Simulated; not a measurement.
## Cu3Hg (built on the sites of a database entry of Li3Hg): a soft mode frozen in

Wanted: the energy along a soft mode of Cu3Hg (built on the sites of a database entry of Li3Hg) and the structure at the end.

Program: an electronic-structure code. Level of theory: DFT PBE+D3(BJ), scalar-relativistic, plane waves, PAW. Results are calculated unless marked as measured.

The structure was built from a prototype and need not be the compound's stable phase.

## Step 1: Set-up

Symmetry: Fm-3m, No. 225, cubic system. The conventional cell has a = 6.020 Å, b = 6.020 Å, c = 6.020 Å, α = 90.00°, β = 90.00°, γ = 90.00°. Nearest to Cu lie 4 Cu at 2.61 Å and 4 Hg at 2.61 Å. Cu has 8 Cu at 2.61 Å nearest. Hg has 8 Cu at 2.61 Å nearest. Farther neighbours are not listed.

## Step 2: Response at finite wavevector

The cell comes from relaxations at this level that are not shown. Stability and thermal properties need the whole zone. Linear response on a 4×4×4 q mesh gives force constants as far as a supercell of that size would.

input.yaml

```yaml
crystal:
  lattice:
    - [0.0, 3.009930578, 3.009930578]
    - [3.009930578, 0.0, 3.009930578]
    - [3.009930578, 3.009930578, 0.0]
  atoms:
    - { symbol: Cu, position: [0.25, 0.25, 0.25] }
    - { symbol: Cu, position: [0.75, 0.75, 0.75] }
    - { symbol: Cu, position: [0.5, 0.5, 0.5] }
    - { symbol: Hg, position: [0.0, 0.0, 0.0] }
kpoints:
  mp_grid: { grid: [12, 12, 12] }
hamiltonian:
  xc: pbe
  dispersion: d3bj
scf:
  occupations: { method: methfessel_paxton, width: 0.2 }
output:
  eigenvalues: true
phonons:
  method: dfpt
  qmesh: [4, 4, 4]
  temperatures: { t_max: 1000, t_step: 50 }
  qpath:
    path:
      - [[0.0, 0.0, 0.0], [0.5, 0.0, 0.5], [0.625, 0.25, 0.625]]
      - [[0.375, 0.375, 0.75], [0.0, 0.0, 0.0], [0.5, 0.5, 0.5], [0.5, 0.25, 0.75], [0.5, 0.0, 0.5]]
    npoints: 10
```

Command:

```
$ dft run input.yaml --threads 8 --pin off --max-ram 14336MiB --backend cpu --events-out ev --progress --plain --runs-dir out
```

Numbers of over 12 decimals in the logs are rounded to 6 here.

The program printed:

```text
Engine: dft, aarch64-unknown-linux-gnu
Pseudopotentials: kind: paw
Pseudopotential: Cu, paw, valence charge 19, recommended cutoff 420 eV (normal), Cu.paw
Pseudopotential: Hg, paw, valence charge 20, recommended cutoff 420 eV (normal), Hg.paw
Functional definition: PBE
  parameter kappa = 0.804
  parameter beta = 0.066725
  exchange = pbe_x(kappa = kappa, mu = beta*pi^2/3)
  correlation = pbe_c(beta = beta)
Crystal: 4 atoms, lattice volume = 54.538 Å³
Basis set: ecut = 420 eV, 1067 PW (Γ), exchange–correlation on 60×60×60 points (8 copies of the dense FFT grid, shifted against one another)
Bands: 47, of which v1, the nominal top of the filled ones, is band 39 counted from 1 (38 counted from 0)
Symmetry: 48 space group operations
k-points: 72 of 1728
Non-local potential: Cu, projectors of the file, l = 0: 3, l = 1: 2, l = 2: 3, l = 3: 1
Non-local potential: Hg, projectors of the file, l = 0: 3, l = 1: 2, l = 2: 2, l = 3: 1
PAW form: soft (Blöchl's): semilocal exchange-correlation on the pseudo side does not see the compensation charge
PAW one-centre angular grid: Cu, 590 points (default); XC on 64 Gauss nodes
PAW one-centre angular grid: Hg, 590 points (default); XC on 64 Gauss nodes
Initial density: superposition of atomic densities (neutral atoms: chi_scale 0, normalization atom), corrected by the library's trained network
Initial wavefunctions: pseudopotential atomic-orbital guess
Functional: x = pbe(κ = 0.804, μ = 0.219515), c = pbe(β = 0.066725)
SCF iter   1: F=—  HF=-33690.544001 eV  |F-HF|=—  |Δ(HF+E_count)|=         —  Δρ=1.51e-3  dr2=6.87e-4  ethr=1.77e-3  ⟨swp⟩=5.4  Hψ=10731  notcnv=0  defer=15
preconditioner: auto → Kerker (q_TF=auto, 2.890 Å⁻¹)  [metal: Δε(μ)=0.036 eV  Ē_g=11.248 eV  σ=0.200 eV  W_gap=0.15  n_scr=14 (ndim 8)  ℏωp=33.7 eV  f_vac=0.000  D(μ)=1.55/eV (n_scr^D=14)]
SCF iter   2: F=—  HF=-33690.545036 eV  |F-HF|=—  |Δ(HF+E_count)|=   1.04e-3  S|Δr|=    0.00e0  Δρ=6.36e-4  dr2=9.99e-5  ethr=8.92e-7  ⟨swp⟩=2.4  Hψ=6897  notcnv=0  defer=15
SCF iter   3: F=—  HF=-33690.545100 eV  |F-HF|=—  |Δ(HF+E_count)|=   6.43e-5  S|Δr|=    0.00e0  Δρ=3.31e-4  dr2=3.23e-5  ethr=1.30e-7  ⟨swp⟩=2.0  Hψ=4819  notcnv=0  defer=15
SCF iter   4: F=—  HF=-33690.545094 eV  |F-HF|=—  |Δ(HF+E_count)|=   6.05e-6  S|Δr|=    0.00e0  Δρ=7.21e-5  dr2=2.63e-6  ethr=4.20e-8  ⟨swp⟩=2.6  Hψ=5075  notcnv=0  defer=15
SCF iter   5: F=—  HF=-33690.545097 eV  |F-HF|=—  |Δ(HF+E_count)|=   2.85e-6  S|Δr|=    0.00e0  Δρ=2.87e-5  dr2=6.84e-7  ethr=3.41e-9  ⟨swp⟩=2.4  Hψ=4669  notcnv=0  defer=15
SCF iter   6: F=—  HF=-33690.545097 eV  |F-HF|=—  |Δ(HF+E_count)|=   1.37e-7  S|Δr|=    0.00e0  Δρ=1.03e-5  dr2=7.68e-8  ethr=8.88e-10  ⟨swp⟩=2.0  Hψ=4367  notcnv=0  defer=15
SCF iter   7: F=—  HF=-33690.545097 eV  |F-HF|=—  |Δ(HF+E_count)|=   3.73e-9  S|Δr|=    0.00e0  Δρ=2.35e-6  dr2=2.45e-9  ethr=9.98e-11  ⟨swp⟩=2.1  Hψ=3914  notcnv=0  defer=15
SCF iter   8: F=—  HF=-33690.545097 eV  |F-HF|=—  |Δ(HF+E_count)|=  5.75e-10  S|Δr|=    0.00e0  Δρ=6.94e-7  dr2=1.57e-10  ethr=3.18e-12  ⟨swp⟩=2.0  Hψ=4708  notcnv=0  defer=15
SCF iter   9: F=—  HF=-33690.545097 eV  |F-HF|=—  |Δ(HF+E_count)|=  1.46e-11  S|Δr|=    0.00e0  Δρ=6.36e-7  dr2=1.29e-10  ethr=1.00e-12  ⟨swp⟩=2.0  Hψ=5234  notcnv=0  defer=15
SCF iter  10: F=-33690.545097 eV  HF=-33690.545097 eV  |F-HF|=7.28e-12  |Δ(HF+E_count)|=  2.18e-11  S|Δr|=    0.00e0  Δρ=8.72e-8  dr2=3.10e-12  ethr=1.00e-12  ⟨swp⟩=7.9  Hψ=18036  notcnv=0
SCF 1 converged in 10 iterations: F = -33690.545097 eV  dr2 = 3.10e-12
  greatest PAW one-centre occupation: 1.000 electrons in one spin orbital (limit 2), on the Hg atom at site 3 (counted from 0), in its partial waves of l = 0
phonons: the bands overlap, so this run is a metal and interpolates without the dipole-dipole term. If the crystal is really an insulator or semiconductor, its LO-TO splitting is missing
NSCF: frozen V_eff on 72 k-points
NSCF: frozen V_eff on 163 k-points
DFPT response loops at q = (0, 0, 0) (fractional): preconditioner auto → Kerker (q_TF=auto, 2.890 Å⁻¹) (partly filled bands, converged f_vac=0.000); β = 1.00, the filter's whole step (`scf.mixing.beta` (0.50) is not read by the response loops under this deck's `scf.mixing.preconditioner`; to damp them name `kerker` or `kerker_dos`, under which they read `scf.mixing.beta`, and type it under 1.00, their step now; both keys bind the ground state too); Broyden in place of MSR1
NSCF: frozen V_eff on 1872 k-points
DFPT response loops at q = (0, 0, 0.25) (fractional): mixed as the last ones told, above
NSCF: frozen V_eff on 952 k-points
DFPT response loops at q = (0, 0, -0.5) (fractional): mixed as the last ones told, above
NSCF: frozen V_eff on 1020 k-points
DFPT response loops at q = (0, 0.25, 0.25) (fractional): mixed as the last ones told, above
NSCF: frozen V_eff on 3456 k-points
DFPT response loops at q = (0, 0.25, -0.5) (fractional): mixed as the last ones told, above
NSCF: frozen V_eff on 1872 k-points
DFPT response loops at q = (0, 0.25, -0.25) (fractional): mixed as the last ones told, above
NSCF: frozen V_eff on 560 k-points
DFPT response loops at q = (0, -0.5, -0.5) (fractional): mixed as the last ones told, above
NSCF: frozen V_eff on 1020 k-points
DFPT response loops at q = (0.25, -0.5, -0.25) (fractional): mixed as the last ones told, above
SCF converged after 10 iterations
Stability not checked: this state was not tested for a lower state beside it, because cold or Methfessel-Paxton smearing, or corrected tetrahedra, fill the levels in a way that the test cannot read (fill_not_monotonic; see scf.lower_state_search)
Free energy (F): -33690.545097 eV
Harris-Foulkes:  -33690.545097 eV  (|F-HF|=7.28e-12)
Internal energy: -33690.541437 eV  (E = F + TS)
E sigma→0 (E₀):  -33690.544182 eV
Entropy (-TS):   -0.003660 eV (-0.915 meV/atom)
Fermi energy:    17.879618 eV
--- Per-component energies (eV) ---
  E_band       = -1360.401382
  E_kinetic    = 1505.489899
  E_local      = -14519.678424  (includes V_loc(G=0)·N_el)
  E_nonlocal   = 1250.603028
  E_hartree    = 6412.366398
  E_xc         = -489.687340
  E_vxc        = -609.975614  (∫ρ·V_xc dr)
  E_paw        = -14940.907882  (= ΣΔE_a)
  E_vpaw       = -1811.574874  (= ΣTr[D̂ρ^β])
  E_aug_tail   = 0.001678  (compensation charges beyond the density's cutoff)
  E_ewald      = -12906.485602
  E_disp       = -2.243192  (pairwise vdW)
  E_smearing   = -0.003660  (= −TS)
  E_closure    = 0.000000  (closes the sum)
  Σ components = -33690.545097   (vs F -33690.545097, Δ=0.00e0)
--- Band table (eV; the first three rows and the last of 72) ---
  k-point 0: bands = [... 35 lower, 15.9019, 15.9019, 22.4863, 23.0553, 23.0553, 23.0553, 23.0606, 23.9916, ... 4 higher]
  k-point 1: bands = [... 35 lower, 15.8929, 15.8929, 21.2688, 22.6235, 22.7015, 22.7015, 23.4930, 24.2349, ... 4 higher]
  k-point 2: bands = [... 35 lower, 15.8698, 15.8698, 19.6153, 22.2268, 22.2268, 22.4028, 23.7556, 23.8904, ... 4 higher]
  k-point 71: bands = [... 35 lower, 15.9559, 15.9634, 16.1894, 16.3101, 16.3101, 24.1487, 24.6009, 24.8733, ... 4 higher]
--- Phonons (Γ-DFPT): 3 representative perturbations + reference (Σ response iterations 12) ---
  ASR residual: 4.623e-5 → 0.000e0 eV/Å²; symmetrization residual: 1.655e-5 eV/Å²
  pairwise dispersion correction: d3bj (s6 = 1.0, s8 = 0.7875, a1 = 0.4289, a2_bohr = 4.4407), with the weights of each atom's references fixed at the reference crystal's, and the forces and stress that the weights' published response gives there kept as a pressure on the atom's counted neighbours (hamiltonian.dispersion)
  ASR residual per site (eV/Å²): 4.62e-5 4.62e-5 1.42e-5 5.16e-6
  Γ frequencies (cm⁻¹): 0.00 0.00 0.00 134.00 134.00 134.00 154.51 154.51 154.51 193.59 193.59 193.59
--- Phonons (arbitrary-q DFPT): 8 irreducible q on the 4×4×4 mesh ---
  q = [0.0000, 0.0000, 0.0000] (star 1, of the zone-centre solve; hermiticity 3.63e-6, symmetrization 4.24e-12): -0.00 0.00 0.00 134.00 134.00 134.00 154.51 154.51 154.51 193.59 193.59 193.59
  q = [0.0000, 0.0000, 0.2500] (star 8, 3 solved perturbations on 936 of 1728 k-point pairs; hermiticity 3.48e-6, symmetrization 2.09e-12): 27.60 27.60 70.69 110.63 110.63 115.95 169.68 169.68 172.26 190.17 192.67 192.67
  q = [0.0000, 0.0000, -0.5000] (star 4, 3 solved perturbations on 476 of 1728 k-point pairs; hermiticity 1.34e-6, symmetrization 2.07e-12): 38.42 38.42 79.80 96.45 96.45 116.61 177.19 177.19 178.66 183.93 188.33 188.33
  q = [0.0000, 0.2500, 0.2500] (star 6, 6 solved perturbations in 2412 linear systems a pass and spin channel, the states on 510 of 1728 k-point pairs; hermiticity 2.09e-6, symmetrization 7.54e-13): 36.03 36.03 85.28 98.74 98.74 124.69 155.21 178.65 178.65 184.59 195.11 195.11
  q = [0.0000, 0.2500, -0.5000] (star 24, 6 solved perturbations in 7992 linear systems a pass and spin channel, the states on 1728 of 1728 k-point pairs; hermiticity 5.49e-6, symmetrization 1.04e-12): -14.18 38.67 78.20 109.60 115.54 128.79 159.87 165.87 170.87 191.20 198.72 204.64
  q = [0.0000, 0.2500, -0.2500] (star 12, 6 solved perturbations in 4338 linear systems a pass and spin channel, the states on 936 of 1728 k-point pairs; hermiticity 3.11e-6, symmetrization 1.23e-12): -24.09 58.23 58.38 111.07 122.51 129.61 152.30 163.87 172.20 193.47 197.01 199.94
  q = [0.0000, -0.5000, -0.5000] (star 3, 6 solved perturbations in 1329 linear systems a pass and spin channel, the states on 280 of 1728 k-point pairs; hermiticity 2.74e-6, symmetrization 5.89e-13): -34.98 -34.98 112.20 122.04 122.04 148.22 159.33 159.33 162.58 166.00 212.87 212.87
  q = [0.2500, -0.5000, -0.2500] (star 6, 6 solved perturbations in 2316 linear systems a pass and spin channel, the states on 510 of 1728 k-point pairs; hermiticity 2.21e-6, symmetrization 1.31e-12): -18.92 64.77 64.77 94.58 123.61 123.61 159.55 161.21 189.09 195.71 195.71 200.08
  sum rule: each row above includes the acoustic sum rule's correction from the zone centre's row sums; it moved no ω² by more than (0.44 cm⁻¹)²
  mesh force constants: q→R imaginary residual 4.94e-18; ASR residual 4.623e-5 → 0.000e0 eV/Å²; symmetrization residual 7.105e-15 eV/Å²
  interpolated dispersion: 62 rows × 12 modes
  density of states and harmonic sums: on the 20×20×20 q-mesh, interpolated from the force constants of a 4×4×4 supercell (no non-analytic term)
  largest difference from the sums on the solved wave vectors: F 8.25e-2 eV, S 1.01e-4 and C_V 1.93e-5 eV/K
  zero-point energy: 0.096788 eV/cell   skipped modes (ω ≤ 0): 152, of them read as no rigid motion or as one in doubt: 149 (5.760e-1 modes/cell left out, lowest -35.17 cm⁻¹)   left out of the sums: 4.80e-2 of the cell's modes: C_V's classical limit lies that fraction below 3 k_B per atom; for a crystal, a wire or a layer, F and S can be off by more, and a phonons.interpolated_qmesh denser along its periods is the remedy for the sampling
```

It took 17 min on 8 threads of Arm Neoverse V2, shared host; peak memory 8.7 GiB.

The column dr2 measures how far the density is from self-consistency, as an energy; F and HF (Harris–Foulkes) agree once it is small.

Numbers from this step:

```yaml
volume_per_atom: 13.63 Å³
gap_on_the_k_mesh: 0 eV
sum_rule_residual_before_enforcement: 4.62e-5 eV/Å²
lowest_frequency_on_the_path: -35.24 cm⁻¹
point_group: m-3m
highest_frequency_on_the_path_or_at_a_solved_wavevector: 212.9 cm⁻¹
highest_optical_mode_at_the_zone_centre_no_lo_to_term: 193.6 cm⁻¹
lowest_optical_zone_centre_mode: 134 cm⁻¹
lowest_mode_on_the_q_mesh_acoustic_modes_at_gamma_apart: -34.98 cm⁻¹
```

Frequencies (cm⁻¹) solved at each irreducible wavevector; negative means imaginary. Frequencies by wavevector, by row:

```
q in reciprocal lattice units  star  mode 1  mode 2  mode 3  mode 4  mode 10  mode 11  mode 12
                        0 0 0     1       0       0       0     134    193.6    193.6    193.6
                     0 0 0.25     8    27.6    27.6    70.7   110.6    190.2    192.7    192.7
                     0 0 -0.5     4    38.4    38.4    79.8    96.5    183.9    188.3    188.3
                  0 0.25 0.25     6      36      36    85.3    98.7    184.6    195.1    195.1
                  0 0.25 -0.5    24   -14.2    38.7    78.2   109.6    191.2    198.7    204.6
                 0 0.25 -0.25    12   -24.1    58.2    58.4   111.1    193.5      197    199.9
                  0 -0.5 -0.5     3     -35     -35   112.2     122      166    212.9    212.9
              0.25 -0.5 -0.25     6   -18.9    64.8    64.8    94.6    195.7    195.7    200.1
```

Interpolated from a 4×4×4 q mesh. Phonon branches along the path, in cm⁻¹:

| point | branch 1 | branch 2 | branch 3 | branch 4 | branch 9 | branch 10 | branch 11 | branch 12 |
| --- | --- | --- | --- | --- | --- | --- | --- | --- |
| Γ | 0 | 0 | 0 | 134 | 154 | 194 | 194 | 194 |
| halfway | 36 | 36 | 85 | 99 | 179 | 185 | 195 | 195 |
| X | -35 | -35 | 112 | 122 | 163 | 166 | 213 | 213 |
| halfway | -35 | -20 | 107 | 115 | 172 | 173 | 209 | 212 |
| U | -35 | 40 | 92 | 107 | 182 | 186 | 199 | 209 |
| jump to K | -35 | 40 | 92 | 107 | 182 | 186 | 199 | 209 |
| halfway | -16 | 50 | 66 | 104 | 179 | 190 | 194 | 197 |
| Γ | 0 | 0 | 0 | 134 | 154 | 194 | 194 | 194 |
| halfway | 28 | 28 | 71 | 111 | 172 | 190 | 193 | 193 |
| L | 38 | 38 | 80 | 96 | 179 | 184 | 188 | 188 |
| halfway | 7 | 45 | 74 | 109 | 182 | 188 | 198 | 200 |
| W | -19 | 65 | 65 | 95 | 189 | 196 | 196 | 200 |
| halfway | -30 | 9 | 101 | 108 | 177 | 178 | 208 | 208 |
| X | -35 | -35 | 112 | 122 | 163 | 166 | 213 | 213 |

Symmetry leaves 8 wavevectors to solve. The lowest mode among them, the acoustic zeros apart, lies at q = (0, -0.5, -0.5) and is imaginary, 35.0i cm⁻¹, so the energy falls along it.

## Step 3: The mode frozen in, largest atomic shift 0 Å

The mode followed lies at q = (0, -0.5, -0.5) with frequency 35.0i cm⁻¹ and is 2-fold degenerate, the softest among the wavevectors solved. At small amplitude the distorted cell has space group no. 63 by a symmetry search on the positions. The undistorted cell that holds it gives the zero of energy on the same k mesh.

System of this step: Cu3Hg (built on the sites of a database entry of Li3Hg). It takes space group Fm-3m (No. 225, cubic). Conventional cell: a = 6.020 Å, b = 6.020 Å, c = 6.020 Å, α = 90.00°, β = 90.00°, γ = 90.00°. Nearest to Cu lie 4 Cu at 2.61 Å and 4 Hg at 2.61 Å. Nearest to Cu lie 8 Cu at 2.61 Å. Nearest to Hg lie 8 Cu at 2.61 Å. Farther neighbours are not listed.

input.yaml

```yaml
crystal:
  lattice:
    - [0.0, -3.009930578, -3.009930578]
    - [0.0, 3.009930578, -3.009930578]
    - [6.0198611561, 0.0, 0.0]
  atoms:
    - { symbol: Cu, position: [0.0, 0.5, 0.75] }
    - { symbol: Cu, position: [0.5, 0.0, 0.25] }
    - { symbol: Cu, position: [0.0, 0.5, 0.25] }
    - { symbol: Cu, position: [0.5, 0.0, 0.75] }
    - { symbol: Cu, position: [0.5, 0.5, 0.0] }
    - { symbol: Cu, position: [0.0, 0.0, 0.5] }
    - { symbol: Hg, position: [0.0, 0.0, 0.0] }
    - { symbol: Hg, position: [0.5, 0.5, 0.5] }
kpoints:
  mp_grid: { grid: [8, 8, 6] }
hamiltonian:
  xc: pbe
  dispersion: d3bj
scf:
  occupations: { method: methfessel_paxton, width: 0.2 }
output:
  forces: true
  stress: true
  eigenvalues: true
```

The program printed:

```text
[...]
Crystal: 8 atoms, lattice volume = 109.076 Å³
Basis set: ecut = 420 eV, 2157 PW (Γ), exchange–correlation on 60×60×90 points (8 copies of the dense FFT grid, shifted against one another)
Bands: 93, of which v1, the nominal top of the filled ones, is band 77 counted from 1 (76 counted from 0)
Symmetry: 32 space group operations
[...]
k-points: 60 of 384
[...]
k-point 0: bands = [... 73 lower, 16.0957, 16.1252, 16.5712, 16.5712, 20.4078, 21.4902, 22.4865, 23.0551, ... 12 higher]
  k-point 1: bands = [... 73 lower, 15.8910, 16.5778, 17.1954, 17.1954, 20.4399, 21.5143, 21.6739, 21.9438, ... 12 higher]
  k-point 2: bands = [... 73 lower, 15.8474, 17.7509, 18.1638, 18.1638, 20.5541, 20.5658, 20.5658, 20.8500, ... 12 higher]
  k-point 59: bands = [... 73 lower, 15.9648, 16.1931, 16.1931, 16.3124, 16.3124, 16.3124, 16.3124, 24.1499, ... 12 higher]
[key lines of the parts left out:]
SCF converged after 7 iterations
Free energy (F): -67381.120921 eV
Fermi energy:    17.868838 eV
P = ⅓ Tr σ = 0.0009 GPa (0.009 kbar)
```

Elapsed: 4.2 s, on 8 threads; peak memory 0.97 GiB; 32 s of CPU time.

This step gave:

* pressure: 8.81e-4 GPa
* energy from the undistorted cell: 0 meV/atom

The run ends at a pressure of 0.00 GPa.

## Step 4: The mode frozen in, largest atomic shift 0.14 Å

The atoms are moved along the unstable eigenvector, the largest shift by 0.14 Å, with the cell fixed.

input.yaml

```yaml
crystal:
  lattice:
    - [0.0, -3.009930578, -3.009930578]
    - [0.0, 3.009930578, -3.009930578]
    - [6.0198611561, 0.0, 0.0]
  atoms:
    - { symbol: Cu, position: [0.0232563503, 0.4767436497, 0.75] }
    - { symbol: Cu, position: [0.4767436497, 0.0232563503, 0.25] }
    - { symbol: Cu, position: [0.0232563503, 0.4767436497, 0.25] }
    - { symbol: Cu, position: [0.4767436497, 0.0232563503, 0.75] }
    - { symbol: Cu, position: [0.5141806882, 0.5141806882, 0.0] }
    - { symbol: Cu, position: [-0.0141806882, -0.0141806882, 0.5] }
    - { symbol: Hg, position: [-0.0225629182, -0.0225629182, 0.0] }
    - { symbol: Hg, position: [0.5225629182, 0.5225629182, 0.5] }
kpoints:
  mp_grid: { grid: [8, 8, 6] }
hamiltonian:
  xc: pbe
  dispersion: d3bj
scf:
  occupations: { method: methfessel_paxton, width: 0.2 }
output:
  forces: true
  stress: true
  eigenvalues: true
  write_density: true
  write_potential: true
  elf: true
  volumetric_format: npy
```

The program printed:

```text
[...]
Crystal: 8 atoms, lattice volume = 109.076 Å³
Basis set: ecut = 420 eV, 2157 PW (Γ), exchange–correlation on 60×60×90 points (8 copies of the dense FFT grid, shifted against one another)
Bands: 93, of which v1, the nominal top of the filled ones, is band 77 counted from 1 (76 counted from 0)
Symmetry: 8 space group operations
[...]
k-points: 84 of 384
[...]
k-point 0: bands = [... 73 lower, 16.0924, 16.1234, 16.5363, 16.9400, 20.3140, 21.3435, 22.5171, 22.9582, ... 12 higher]
  k-point 1: bands = [... 73 lower, 15.9903, 16.5781, 17.1415, 17.3823, 20.3538, 21.3469, 21.6713, 21.8492, ... 12 higher]
  k-point 2: bands = [... 73 lower, 15.9055, 17.7498, 18.0971, 18.2644, 20.4760, 20.4960, 20.5709, 20.8379, ... 12 higher]
  k-point 83: bands = [... 73 lower, 15.9866, 16.2010, 16.2010, 16.2996, 16.2996, 16.3464, 16.3464, 24.1009, ... 12 higher]
[key lines of the parts left out:]
SCF converged after 8 iterations
Free energy (F): -67381.132224 eV
Fermi energy:    17.854462 eV
P = ⅓ Tr σ = 0.1091 GPa (1.091 kbar)
```

The job ended after 9.9 s (8 threads; peak memory 1.1 GiB).

This step gave:

| Property | Result |
| --- | --- |
| pressure | 0.1091 GPa |
| energy from the undistorted cell | -1.373 meV/atom |

The energy, extrapolated to zero smearing, is -1.37 meV/atom against the undistorted cell.

The run ends at a pressure of 0.11 GPa, with forces up to 0.044 eV/Å.

## Step 5: Energy along the mode, all amplitudes (two of the runs are shown above)

An imaginary frequency means negative curvature, so the energy should fall and then rise again as anharmonic terms take over.

Numbers from this step:

* depth at the lowest point sampled: 1.373 meV/atom
* largest atomic shift at that point: 0.14 Å

The energy from the parent by largest atomic shift:

| largest atomic shift (Å) | energy from the parent (meV/atom) |
| --- | --- |
| 0.000 | 0 |
| 0.040 | -0.256 |
| 0.080 | -0.871 |
| 0.140 | -1.37 |
| 0.220 | 3.85 |
| 0.320 | 39.4 |

Displacement at unit largest shift by atom:

```csv
atom,x (Å),y (Å),z (Å),size
Cu1,0.00,-1.00,0.00,1.00
Cu2,0.00,1.00,0.00,1.00
Cu3,0.00,-1.00,0.00,1.00
Cu4,0.00,1.00,0.00,1.00
Cu5,0.00,0.00,-0.61,0.61
Cu6,0.00,0.00,0.61,0.61
Hg7,0.00,0.00,0.97,0.97
Hg8,0.00,0.00,-0.97,0.97
```

The lowest of the steps tried is at 0.14 Å, 1.37 meV/atom below the parent; the bottom of the well need not coincide with a step.

(Continued in part 2 of 3.)

[Logs are printed without paths, hosts, clocks, repeated set-up lines and the standing remarks that a program may print on its own settings, such as how far it seeks lower states.]

[Hosts, paths, dates, database ids (printed as entryN), source tags and the programs' standing remarks are cut or masked in the printed files.]
